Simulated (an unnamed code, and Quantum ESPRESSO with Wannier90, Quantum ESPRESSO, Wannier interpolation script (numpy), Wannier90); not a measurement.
# Do two codes agree on the Hall response of 1T TaS2 monolayer?

The same cell of 1T TaS2 monolayer goes through two programs. Which numbers are robust?

Main program and level: unnamed code, and Quantum ESPRESSO with Wannier90; PBE, plane waves, spinors with spin–orbit coupling; Wannier interpolation.

**1. The structure**

The cell holds 3 atoms: 1 Ta and 2 S. Cell: a = 3.773 Å, b = 3.773 Å, c = 16.170 Å, α = 90.0°, β = 90.0°, γ = 120.0°. own sheet built from covalent radii, 13 A of vacuum; start for a relaxation. Vacuum lies along c.

 

**2. Coarse relaxation**

The built sheet is only a guess, so atoms and in-plane cell are relaxed first, cheaply: no spin–orbit coupling and a coarse mesh. The height of the cell is held.

The input, input.yaml:

```yaml
crystal:
  lattice:
    - [3.773, 0.0, 0.0]
    - [-1.8865, 3.267514, 0.0]
    - [0.0, 0.0, 16.17]
  atoms:
    - { symbol: Ta, position: [0.0, 0.0, 0.5] }
    - { symbol: S, position: [0.33333333, 0.66666667, 0.59813068] }
    - { symbol: S, position: [0.66666667, 0.33333333, 0.40186932] }
kpoints:
  mp_grid: { grid: [5, 5, 1] }
scf:
  occupations: { method: fermi_dirac, width: 0.05 }
  max_iter: 100
hamiltonian:
  xc: pbe
relax:
  adjacent_minimum: "off"
  f_tol: 0.05
  max_steps: 40
  cell: { fix: [c, alpha, beta] }
```

Command:

```console
dft run input.yaml --threads 4 --pin off --max-ram 10240MiB --backend cpu --events-out ev --progress --plain --runs-dir out
```

Numbers of over 12 decimals in the logs are rounded to 6 here.

What it wrote:

```text
Engine: dft, x86_64-unknown-linux-gnu
Pseudopotentials: kind: paw
Pseudopotential: Ta, paw, valence charge 13, recommended cutoff 420 eV (normal), Ta.paw
Pseudopotential: S, paw, valence charge 6, recommended cutoff 420 eV (normal), S.paw
Functional definition: PBE
  parameter kappa = 0.804
  parameter beta = 0.066725
  exchange = pbe_x(kappa = kappa, mu = beta*pi^2/3)
[...]
F+E_penalty+E_count = -11739.52692408 eV   max|allowed force component| = 5.926e-4 eV/Å   (the final SCF, on the basis selected at the relaxed cell)
  cell:  # Å, volume = 161.4732 Å³
    - [3.395704, 0, 0]
    - [-1.697852, 2.940766, 0]
    - [0, 0, 16.17]
  atoms:
    - { symbol: Ta, position: [0, 0, 0.5] }
    - { symbol: S, position: [0.333333, 0.666667, 0.593912] }
    - { symbol: S, position: [0.666667, 0.333333, 0.406088] }
[key lines of the parts left out:]
SCF converged after 5 iterations
Free energy (F): -11739.526924 eV
Fermi energy:    0.548208 eV
P = ⅓ Tr σ = -0.0035 GPa (-0.035 kbar)
```

It took 3.7 s on 4 threads of Intel Xeon Platinum 8559C (Emerald Rapids), shared host; peak memory 0.49 GiB; 8.6 s of CPU time.

The steps of the relaxation:

```
step  energy less that of the first step (eV)  largest force component (eV/Å)  pressure (GPa)  volume (Å³)
   1                                   0.0000                          2.3147           -7.07       199.35
   2                                  -0.8639                          0.0587           -2.95       189.73
   3                                  -1.2157                          0.4702           -0.36       171.25
   4                                  -1.2796                          0.2323            0.09       157.95
   5                                  -1.2919                          0.0176           -0.03       161.93
   6                                  -1.2921                          0.0009            0.00       161.47
  7*                                  -1.2912                          0.0006            0.00       161.47
```

Relaxation steps marked * repeat the geometry before them on a plane-wave basis chosen anew for their cell, so energy and pressure can jump there.

Forces are held to the 12 operations that the run works with; a distortion that breaks them can't arise in this run.

```
cell as run  before  after   change
      a (Å)   3.773  3.396  -10.0 %
      b (Å)   3.773  3.396  -10.0 %
```

The atoms that moved most (Å, along periodic axes as changes of fractional coordinates times the final cell, across vacuum about the mean position):

```
atom     dx     dy      dz  length
  S2  0.000  0.000  -0.068   0.068
  S3  0.000  0.000   0.068   0.068
```

Final coordinates:

```xyz
3
Lattice="3.3957 0.0000 0.0000 -1.6979 2.9408 0.0000 0.0000 0.0000 16.1700" Properties=species:S:1:pos:R:3
Ta    0.0000    0.0000    8.0850
S     0.0000    1.9605    9.6036
S     1.6979    0.9803    6.5664
```

**3. Relaxation**

A finer mesh and a tighter force limit finish the relaxation; a new start also renews the basis for the changed cell.

The input, input.yaml:

```yaml
crystal:
  lattice:
    - [3.3957041819, 0.0, 0.0]
    - [-1.697852091, 2.9407660853, 0.0]
    - [0.0, 0.0, 16.17]
  atoms:
    - { symbol: Ta, position: [0.0, 0.0, 0.5] }
    - { symbol: S, position: [0.3333333333, 0.6666666667, 0.5939117012] }
    - { symbol: S, position: [0.6666666667, 0.3333333333, 0.4060882988] }
kpoints:
  mp_grid: { grid: [8, 8, 1] }
scf:
  occupations: { method: fermi_dirac, width: 0.05 }
  max_iter: 100
hamiltonian:
  xc: pbe
relax:
  adjacent_minimum: "off"
  f_tol: 0.01
  max_steps: 60
  cell: { fix: [c, alpha, beta] }
```

What it wrote:

```text
[...]
Crystal: 3 atoms, lattice volume = 161.473 Å³
Basis set: ecut = 420 eV, 3163 PW (Γ), exchange–correlation on 48×48×240 points (8 copies of the dense FFT grid, shifted against one another)
Bands: 17, of which v1, the nominal top of the filled ones, is band 13 counted from 1 (12 counted from 0)
Symmetry: 12 space group operations
[...]
k-points: 10 of 64
[...]
-0.000000       0.000000       0.010354
  P = ⅓ Tr σ = -0.0215 GPa (-0.215 kbar)
--- Relaxed structure (3 steps of the walk, 2 accepted, 1 SCFs on fresh bases) ---
[...]
cell:  # Å, volume = 160.1911 Å³
    - [3.382197, 2.8752811499394467e-11, 0]
    - [-1.691098, 2.929068, 0]
    - [0, 0, 16.17]
  atoms:
    - { symbol: Ta, position: [0, 0, 0.5] }
    - { symbol: S, position: [0.333333, 0.666667, 0.594752] }
    - { symbol: S, position: [0.666667, 0.333333, 0.405248] }
[key lines of the parts left out:]
SCF converged after 4 iterations
Free energy (F): -11739.477818 eV
Fermi energy:    0.497541 eV
```

Run time: 1.6 s. Hardware: 4 threads; peak memory 0.48 GiB; 4.8 s of CPU time.

Step by step:

```
step  energy less that of the first step (eV)  largest force component (eV/Å)  pressure (GPa)  volume (Å³)
   1                                   0.0000                          0.1192            0.02       161.47
   2                                  -0.0001                          0.1524           -0.12       158.85
   3                                  -0.0025                          0.0034           -0.02       160.19
  4*                                  -0.0024                          0.0034           -0.02       160.19
```

Relaxation steps marked * repeat the geometry before them on a plane-wave basis chosen anew for their cell, so energy and pressure can jump there. Relaxation step 2 was tried and not accepted.

Forces are held to the 12 operations that the run works with; a distortion that breaks them can't arise in this run.

```
cell as run  before  after  change
      a (Å)   3.396  3.382  -0.4 %
      b (Å)   3.396  3.382  -0.4 %
```

The atoms that moved most (Å, along periodic axes as changes of fractional coordinates times the final cell, across vacuum about the mean position):

```
atom     dx     dy      dz  length
  S2  0.000  0.000   0.014   0.014
  S3  0.000  0.000  -0.014   0.014
```

Final coordinates:

```xyz
3
Lattice="3.3822 0.0000 0.0000 -1.6911 2.9291 0.0000 0.0000 0.0000 16.1700" Properties=species:S:1:pos:R:3
Ta    0.0000    0.0000    8.0850
S     0.0000    1.9527    9.6171
S     1.6911    0.9764    6.5529
```

**4. Self-consistent run, the unnamed code**

Without spin–orbit coupling the spin Hall conductivity of a non-magnetic crystal vanishes, so the run uses two-component states. It also sets the energy scale for the windows of the Wannier step. A path through the zone is solved too, as a test for the model.

The input, input.yaml:

```yaml
crystal:
  lattice:
    - [3.3821965332, 0.0, 0.0]
    - [-1.6910982666, 2.9290681184, 0.0]
    - [0.0, 0.0, 16.17]
  atoms:
    - { symbol: Ta, position: [0.0, 0.0, 0.5] }
    - { symbol: S, position: [0.3333333333, 0.6666666667, 0.594752144] }
    - { symbol: S, position: [0.6666666667, 0.3333333333, 0.405247856] }
kpoints:
  mp_grid: { grid: [7, 7, 1] }
  band_path:
    path:
      - [0.0, 0.0, 0.0]
      - [0.5, 0.0, 0.0]
      - [0.3333333333, 0.3333333333, 0.0]
      - [0.0, 0.0, 0.0]
    npoints: 15
scf:
  occupations: { method: fermi_dirac, width: 0.05 }
  n_extra_bands: 13
  max_iter: 120
  mixing: { preconditioner: kerker_dos }
hamiltonian:
  xc: pbe
magnetization:
  noncollinear: true
  spin_orbit: true
output:
  write_bands: true
  eigenvalues: true
checkpoint:
  write: ck
```

What it wrote:

```text
[...]
non-collinear run that drives no moment, with spin-orbit: no starting moment large enough to seed its density (crystal.atoms[].spin), no starting occupations that ask for one, no magnetisation constraint and no magnetic field, so the semilocal B_xc is pinned to zero
Crystal: 3 atoms, lattice volume = 160.191 Å³
Basis set: ecut = 420 eV, 3163 PW (Γ)
[...]
k-point 0: bands = [... 21 lower, -0.3102, -0.1779, -0.1779, 0.5724, 0.5724, 0.6604, 0.6604, 1.0838, ... 9 higher]
  k-point 1: bands = [... 21 lower, -1.5471, -1.0044, -1.0044, 0.5363, 0.5363, 1.4481, 1.4481, 1.6906, ... 9 higher]
  k-point 2: bands = [... 21 lower, -1.7534, -1.4802, -1.4802, -0.1000, -0.1000, 2.2131, 2.2131, 2.4670, ... 9 higher]
  k-point 7: bands = [... 21 lower, -3.0759, -2.5715, -2.5715, 1.5410, 1.5410, 1.8417, 1.8417, 2.9101, ... 9 higher]
[key lines of the parts left out:]
SCF converged after 15 iterations
Magnetization: |M| = 0.0000 μB,  M = (+0.0000, +0.0000, +0.0000) μB
Free energy (F): -11762.018252 eV
Fermi energy:    0.553489 eV
```

Run time: 6.8 s. Hardware: 4 threads; peak memory 0.8 GiB; 25 s of CPU time.

Read from the output:

```yaml
fermi_energy: 0.5535 eV
```

The run, held to time reversal, converged; its Fermi energy lies at 0.55 eV on this program's zero.

**5. Topological invariants**

The run restarts from the converged density, follows the filled states over planes of the zone, and reads parities where the symmetry of the state allows it.

input.yaml, the sections that differ from step 4:

```yaml
kpoints:
  mp_grid: { grid: [7, 7, 1] }
checkpoint:
  read: ck
output:
  topological_invariants: true
# crystal, scf, hamiltonian, magnetization: as in step 4
```

What it wrote:

```text
[...]
Crystal: 3 atoms, lattice volume = 160.191 Å³
Basis set: ecut = 420 eV, 3163 PW (Γ)
Bands: 38, of which v1, the nominal top of the filled ones, is band 25 counted from 1 (24 counted from 0)
Symmetry: 12 space group operations + 12 with time reversal
[...]
k-points: 8 of 49
[...]
smallest gap kept 0 eV, known to 2.5e-4 eV, at k = (0.4286, 0.4286, 0.0000) in reciprocal vectors, cells: 16
  smallest direct gap kept (no minimum is searched for): 0 eV, known to 2.5e-4 eV, at k = (0.0000, 0.0000, 0.0000) in reciprocal vectors
  plane       ν
  k3 = 0      –   in a cell that reaches it, or an image of one, bands 25 and 26 touch: smallest gap kept 0 eV, known to 2.5e-4 eV, at k = (0.0000, 0.0000, 0.0000) in reciprocal vectors
[key lines of the parts left out:]
Converged-ψ floor refinement (derivative, response, wavefunction or occupation consumer): ⟨swp⟩=6.8  Hψ=1364  notcnv=0
SCF converged after 3 iterations
Magnetization: |M| = 0.0000 μB,  M = (+0.0000, +0.0000, +0.0000) μB
Free energy (F): -11762.018252 eV
Fermi energy:    0.553490 eV
```

Wall time 2.2 s (4 threads); peak memory 0.77 GiB.

Planes of the zone:

```
normal   place                         result
    b3  centre  bands touch or are unresolved
```

With an odd number of electrons, Kramers partners tie the last filled band to the next, so the system conducts and no index is defined.

**6. Overlaps and projections**

The dense sums are done on a tight-binding model made from this coarse mesh. The frozen window covers the Fermi energy, where the model has to be best; the outer window reaches high to give the trial orbitals states to project on.

Trial orbitals: Ta 6s, Ta 5d, S 3s and S 3p (28 spinor functions). The windows are counted from the Fermi energy of the run before: outer to 11.6 eV above it, frozen to 3.0 eV.

Changes to input.yaml since step 5:

```diff
@@ -24,2 +24,18 @@
 output:
-  topological_invariants: true
+  wannier:
+    kmesh: [5, 5, 1]
+    projections:
+      - { species: Ta, l: s, shell: 6 }
+      - { species: Ta, l: d, shell: 5 }
+      - { species: S, l: s, shell: 3 }
+      - { species: S, l: p, shell: 3 }
+    seedname: w
+    disentanglement:
+      window: [-14.26, 12.12]
+      frozen_window: [-14.26, 3.55]
+      conv_tol: 1.0e-07
+      mix: 1.0
+    minimise: true
+    conv_tol: 1.0e-05
+    max_iter: 1500
+    write_tb: true
```

What it wrote:

```text
[...]
Crystal: 3 atoms, lattice volume = 160.191 Å³
Basis set: ecut = 420 eV, 3163 PW (Γ)
Bands: 38, of which v1, the nominal top of the filled ones, is band 25 counted from 1 (24 counted from 0)
Symmetry: 12 space group operations + 12 with time reversal
[...]
k-points: 8 of 49
Projection manifold: j_resolved (fully-relativistic pseudo-atomic orbitals)
[...]
WARN: <dir> 456 periodic images of 456 elements of H(R) lie 4.88e-4 to 1.95e-3 Å beyond their element's nearest image, near the 9.77e-4 Å window within which an element is shared among its images; whether they share it moves the interpolated H(k) by 1.0e-1 eV (Frobenius norm, root mean square over the Brillouin zone); at the model's own mesh points H(k) does not change
[key lines of the parts left out:]
SCF converged after 3 iterations
Magnetization: |M| = 0.0000 μB,  M = (+0.0000, +0.0000, +0.0000) μB
Free energy (F): -11762.018252 eV
Fermi energy:    0.553490 eV
```

Elapsed: 6.9 s, on 4 threads; peak memory 0.78 GiB.

Numbers from this step:

```yaml
gauge_invariant_spread: 38.00 Å²
total_spread: 43.72 Å²
line_searches_of_the_spread: 47
subspace_iterations: 31
```

The run warns that some states missed the solver's threshold; the test on the path below shows whether that reached the model.

(Part 1 of 3 ends here.)

[Logs and program files are shortened in this print: banners, set-up blocks, solver, clock and traceback lines can be left out without a mark of their own.]

[Logs are printed without paths, hosts, clocks, repeated set-up lines and the standing remarks that a program may print on its own settings, such as how far it seeks lower states.]

[Hosts, paths, dates, database ids (printed as entryN), source tags and the programs' standing remarks are cut or masked in the printed files.]

[Where a cell is said to come from a database of computed structures, the database is the Materials Project.]

[Lattice constants of own cells that a recipe calls measured were typed without a cited source.]

[This study's Quantum ESPRESSO runs used version 7.5.]
